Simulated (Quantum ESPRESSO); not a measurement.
# Si7Ge (alloy, x = 0.125, one random ordering in a cell of 16 atoms, cell built by hand): band edges, effective masses and transport, part 4 of 8

How do electrons and holes move in Si7Ge (alloy, x = 0.125, one random ordering in a cell of 16 atoms, cell built by hand)? Find the band edges, their curvature and the transport coefficients against doping.

Quantum ESPRESSO 7.5; DFT PBEsol, scalar-relativistic, plane waves, GBRV ultrasoft pseudopotentials.

So far, gap on the ground-state mesh (eV): step 2 (a first look on a coarse mesh) 0.485; step 3 (relaxation) 0.405. The relaxed cell has a = 7.718, c = 18.904 Å (conventional setting).

The structure was built from a prototype and need not be the compound's stable phase.

### 5. Bands over the whole zone

A mesh of 8×8×8 points at fixed density shows where the extrema lie and feeds the interpolation.

File nscf.in:

```
 &control
  verbosity = 'high'
    calculation='nscf',
    prefix='x',
    outdir='./tmp',
    pseudo_dir='./pseudo',
 /
 &system
  nbnd = 64
    ibrav=0,
    nat=16,
    ntyp=2,
    ecutwfc=45.0,
    ecutrho=270.0,
    occupations='fixed',
 /
 &electrons
  diago_full_acc = .true.
  diago_thr_init = 1.0d-9
    conv_thr=1.0d-12,
    mixing_beta=0.7,
    electron_maxstep=100,
 /
ATOMIC_SPECIES
 Si     28.0850  Si.upf
 Ge     72.6300  Ge.upf
CELL_PARAMETERS angstrom
     3.858926212    2.227952254    6.301354678
    -3.858926212    2.227952254    6.301354678
     0.000000000   -4.455904008    6.301354855
ATOMIC_POSITIONS crystal
 Si     0.686162923   0.686162923   0.191538484
 Si     0.686145910   0.686145910   0.686145910
 Si     0.191538484   0.686162923   0.686162923
 Si     0.187553393   0.687329960   0.187553393
 Si     0.686162923   0.191538484   0.686162923
 Si     0.687329960   0.187553393   0.187553393
 Ge     0.187548514   0.187548514   0.187548514
 Si     0.187553393   0.187553393   0.687329960
 Ge     0.812451486   0.812451486   0.812451486
 Si     0.812446607   0.812446607   0.312670040
 Si     0.313837077   0.808461516   0.313837077
 Si     0.312670040   0.812446607   0.812446607
 Si     0.808461516   0.313837077   0.313837077
 Si     0.812446607   0.312670040   0.812446607
 Si     0.313837077   0.313837077   0.808461516
 Si     0.313854090   0.313854090   0.313854090
K_POINTS automatic
 8 8 8 0 0 0
```

The run is started by

```sh
$ OMP_NUM_THREADS=1 mpirun -n 4 pw.x -nk 4 -in nscf.in > nscf.out
```

What it wrote:

```text
[banner, memory and clock lines left out]
Program PWSCF v.7.5

     Atomic positions and unit cell read from directory:
     ./tmp/x.save/

     Message from routine setup:
     using ibrav=0 with symmetry is DISCOURAGED, use correct ibrav instead

     G-vector sticks info

     bravais-lattice index     =            0
     lattice parameter (alat)  =      14.5842  a.u.
     unit-cell volume          =    2193.5832 (a.u.)^3
     number of atoms/cell      =           16
     number of atomic types    =            2
     number of electrons       =        84.00
     number of Kohn-Sham states=           64
     kinetic-energy cutoff     =      45.0000  Ry
     charge density cutoff     =     270.0000  Ry
     Exchange-correlation= SLA  PW   PSX  PSC
                           (   1   4  10   8   0   0   0)

     celldm(1)=  14.584249  celldm(2)=   0.000000  celldm(3)=   0.000000
     celldm(4)=   0.000000  celldm(5)=   0.000000  celldm(6)=   0.000000

     crystal axes: (cart. coord. in units of alat)
               a(1) = (   0.500013   0.288683   0.816486 )
               a(2) = (  -0.500013   0.288683   0.816486 )
               a(3) = (   0.000000  -0.577365   0.816486 )

     reciprocal axes: (cart. coord. in units 2 pi/alat)
               b(1) = (  0.999974  0.577335  0.408254 )
               b(2) = ( -0.999974  0.577335  0.408254 )
               b(3) = (  0.000000 -1.154671  0.408254 )

     PseudoPot. # 1 for Si read from file:
     ./pseudo/Si.upf
     Pseudo is Ultrasoft + core correction, Zval =  4.0
     Using radial grid of  899 points,  6 beta functions with:
                l(1) =   0
                l(2) =   0
                l(3) =   1
                l(4) =   1
                l(5) =   2
                l(6) =   2
     Q(r) pseudized with  8 coefficients,  rinner =    0.900   0.900   0.900
                                                       0.900   0.900

     PseudoPot. # 2 for Ge read from file:
     ./pseudo/Ge.upf
     Pseudo is Ultrasoft + core correction, Zval = 14.0
     Using radial grid of  873 points,  6 beta functions with:
                l(1) =   0
                l(2) =   0
                l(3) =   1
                l(4) =   1
                l(5) =   2
                l(6) =   2
     Q(r) pseudized with  8 coefficients,  rinner =    1.400   1.400   1.400
                                                       1.400   1.400

     atomic species   valence    mass     pseudopotential
     Si                4.00    28.08500     Si( 1.00)
     Ge               14.00    72.63000     Ge( 1.00)

     12 Sym. Ops., with inversion, found

   Cartesian axes

     site n.     atom                  positions (alat units)
         1        Si     tau(   1) = (  -0.0000000   0.2855790   1.2768733  )
         2        Si     tau(   2) = (  -0.0000000   0.0000000   1.6806856  )
         3        Si     tau(   3) = (  -0.2473186  -0.1427894   1.2768733  )
         4        Si     tau(   4) = (  -0.2498948   0.1442768   0.8674647  )
         5        Si     tau(   5) = (   0.2473186  -0.1427894   1.2768733  )
         6        Si     tau(   6) = (   0.2498948   0.1442768   0.8674647  )
         7        Ge     tau(   7) = (  -0.0000000   0.0000000   0.4593922  )
         8        Si     tau(   8) = (   0.0000000  -0.2885536   0.8674647  )
         9        Ge     tau(   9) = (  -0.0000000   0.0000001   1.9900657  )
        10        Si     tau(  10) = (  -0.0000000   0.2885537   1.5819932  )
        11        Si     tau(  11) = (  -0.2473186   0.1427895   1.1725846  )
        12        Si     tau(  12) = (  -0.2498948  -0.1442768   1.5819932  )
        13        Si     tau(  13) = (   0.2473186   0.1427895   1.1725846  )
        14        Si     tau(  14) = (   0.2498948  -0.1442768   1.5819932  )
        15        Si     tau(  15) = (  -0.0000000  -0.2855789   1.1725847  )
        16        Si     tau(  16) = (  -0.0000000   0.0000000   0.7687724  )

   Crystallographic axes

     site n.     atom                  positions (cryst. coord.)
         1        Si     tau(   1) = (  0.6861629  0.6861629  0.1915385  )
         2        Si     tau(   2) = (  0.6861459  0.6861459  0.6861459  )
[...]
7        Ge     tau(   7) = (  0.1875485  0.1875485  0.1875485  )
         8        Si     tau(   8) = (  0.1875534  0.1875534  0.6873300  )
         9        Ge     tau(   9) = (  0.8124515  0.8124515  0.8124515  )
        10        Si     tau(  10) = (  0.8124466  0.8124466  0.3126700  )
        11        Si     tau(  11) = (  0.3138371  0.8084615  0.3138371  )
        12        Si     tau(  12) = (  0.3126700  0.8124466  0.8124466  )
        13        Si     tau(  13) = (  0.8084615  0.3138371  0.3138371  )
        14        Si     tau(  14) = (  0.8124466  0.3126700  0.8124466  )
        15        Si     tau(  15) = (  0.3138371  0.3138371  0.8084615  )
        16        Si     tau(  16) = (  0.3138541  0.3138541  0.3138541  )

     number of k points=    65
                       cart. coord. in units 2pi/alat
        k(    1) = (   0.0000000   0.0000000   0.0000000), wk =   0.0039062
        k(    2) = (   0.0000000  -0.1443338   0.0510317), wk =   0.0234375
        k(    3) = (   0.0000000  -0.2886676   0.1020634), wk =   0.0234375
        k(    4) = (   0.0000000  -0.4330015   0.1530951), wk =   0.0234375
        k(    5) = (   0.0000000   0.5773353  -0.2041268), wk =   0.0117188
        k(    6) = (  -0.1249968  -0.0721669   0.1020634), wk =   0.0234375
        [...]

                       cryst. coord.
        k(    1) = (   0.0000000   0.0000000   0.0000000), wk =   0.0039062
        k(    2) = (   0.0000000   0.0000000   0.1250000), wk =   0.0234375
        k(    3) = (   0.0000000   0.0000000   0.2500000), wk =   0.0234375
        k(    4) = (   0.0000000   0.0000000   0.3750000), wk =   0.0234375
        k(    5) = (  -0.0000000  -0.0000000  -0.5000000), wk =   0.0117188
        k(    6) = (   0.0000000   0.1250000   0.1250000), wk =   0.0234375
        [...]

     Dense  grid:   164193 G-vectors     FFT dimensions: (  80,  80,  80)

     Smooth grid:    89385 G-vectors     FFT dimensions: (  64,  64,  64)

     Dynamical RAM for                 wfc:      10.92 MB

     Dynamical RAM for     wfc (w. buffer):      10.92 MB

     Dynamical RAM for           str. fact:       5.01 MB

     Dynamical RAM for           local pot:       0.00 MB

     Dynamical RAM for          nlocal pot:      49.14 MB

     Dynamical RAM for                qrad:       2.64 MB

     Dynamical RAM for          rho,v,vnew:      19.23 MB

     Dynamical RAM for           G-vectors:      10.08 MB

     Dynamical RAM for          h,s,v(r/c):       0.75 MB

     Dynamical RAM for          <psi|beta>:       0.28 MB

     Dynamical RAM for                 psi:      21.84 MB

     Dynamical RAM for                hpsi:      21.84 MB

     Dynamical RAM for                spsi:      21.84 MB

     Dynamical RAM for      wfcinit/wfcrot:      21.93 MB

     Dynamical RAM for           addusdens:     127.15 MB

     The potential is recalculated from file :
     ./tmp/x.save/charge-density

     Starting wfcs are   74 randomized atomic wfcs

     Band Structure Calculation
     Davidson diagonalization with overlap

     Computing kpt #:     1  of    17 on this pool

     Computing kpt #:     2  of    17 on this pool

     Computing kpt #:     3  of    17 on this pool

     Computing kpt #:     4  of    17 on this pool

     Computing kpt #:     5  of    17 on this pool

     Computing kpt #:     6  of    17 on this pool

     Computing kpt #:     7  of    17 on this pool

     Computing kpt #:     8  of    17 on this pool

     Computing kpt #:     9  of    17 on this pool

     Computing kpt #:    10  of    17 on this pool

     Computing kpt #:    11  of    17 on this pool

     Computing kpt #:    12  of    17 on this pool

     Computing kpt #:    13  of    17 on this pool

     Computing kpt #:    14  of    17 on this pool

     Computing kpt #:    15  of    17 on this pool

     Computing kpt #:    16  of    17 on this pool

     Computing kpt #:    17  of    17 on this pool

     ethr =  1.00E-09,  avg # of iterations = 48.0

     End of band structure calculation

          k = 0.0000 0.0000 0.0000 ( 11191 PWs)   bands (ev):

   -17.6985 -17.6983 -17.6983 -17.6979 -17.6977 -17.6977 -17.6722 -17.6722
   -17.6718 -17.6718  -5.6510  -3.5850  -3.3364  -3.2113  -3.2113  -1.7298
    -1.6736  -1.4101  -1.4101  -1.4087  -1.4087  -0.7137  -0.5988  -0.5452
    -0.5452   3.5330   3.5441   3.5441   3.5673   3.5673   3.5808   5.1443
     5.1443   5.1782   5.2249   5.2249   5.2871   5.2871   5.3557   6.4606
     6.4629   6.4629   6.8675   6.8863   7.1422   7.1422   7.1506   7.1506
     7.6125   7.7997   7.9053   7.9053   8.9782   8.9782   8.9956   9.3605
     9.6413   9.7251   9.7251   9.8016   9.8016   9.8084   9.9673   9.9673

          k = 0.0000-0.1443 0.0510 ( 11194 PWs)   bands (ev):

   -17.6985 -17.6983 -17.6982 -17.6979 -17.6977 -17.6977 -17.6722 -17.6722
   -17.6718 -17.6718  -5.6003  -3.6616  -3.3342  -3.2966  -3.1908  -2.0698
    -1.9741  -1.8656  -1.1058  -1.0063  -0.9121  -0.6054  -0.5354  -0.4856
    -0.2888   3.3489   3.3559   3.3626   3.5871   3.5997   3.6131   4.8087
     4.8469   4.8883   5.0869   5.1008   5.1224   5.2811   5.3182   5.8957
     6.3763   6.3797   6.9796   7.0381   7.1668   7.3832   7.4822   7.5270
     7.8085   8.1141   8.1492   8.2461   8.9883   9.1060   9.1234   9.6192
     9.6897   9.7146   9.8288   9.8549   9.8699   9.9864  10.0059  10.1146

          k = 0.0000-0.2887 0.1021 ( 11212 PWs)   bands (ev):

[...]
k = 0.0000-0.4330 0.1531 ( 11174 PWs)   bands (ev):

[...]
[... levels at further points cut ...]
          k = 0.0000-0.0000-0.6124 ( 11228 PWs)   bands (ev):

   -17.6985 -17.6983 -17.6983 -17.6979 -17.6977 -17.6977 -17.6722 -17.6722
   -17.6718 -17.6718  -4.9575  -4.7476  -3.3302  -2.9701  -2.8311  -2.8311
    -2.8272  -2.8272  -0.3664  -0.0956   0.0072   0.0072   0.0655   0.0655
     2.3749   2.4636   2.8436   2.8436   2.8470   2.8633   2.8633   2.9126
     4.1647   4.1647   4.1748   4.1772   4.3048   4.3048   5.6035   5.6035
     5.7573   5.7573   7.7066   7.7714   7.7987   7.7987   8.1324   8.1324
     8.2605   8.2698   9.8300   9.8300  10.0445  10.0445  10.7646  10.8046
    10.8046  10.8646  10.9284  10.9284  12.0052  12.0052  12.0056  12.0056

     highest occupied, lowest unoccupied level (ev):     6.4629    6.8675

     XML data file, pseudopotentials, collected wavefunctions
```

Elapsed: 4.5 min, on 4 MPI ranks of Arm Neoverse V2, shared host; peak memory 0.22 GiB.

This step gave:

```
gap on the band mesh : 0.4046 eV
```

(Continued in part 5 of 8.)

[Launcher and loader lines and one remark on files are left out of these logs.]

[Logs are printed without paths, hosts, clocks, repeated set-up lines and the standing remarks that a program may print on its own settings, such as how far it seeks lower states.]

[Hosts, paths, dates, database ids (printed as entryN), source tags and the programs' standing remarks are cut or masked in the printed files.]
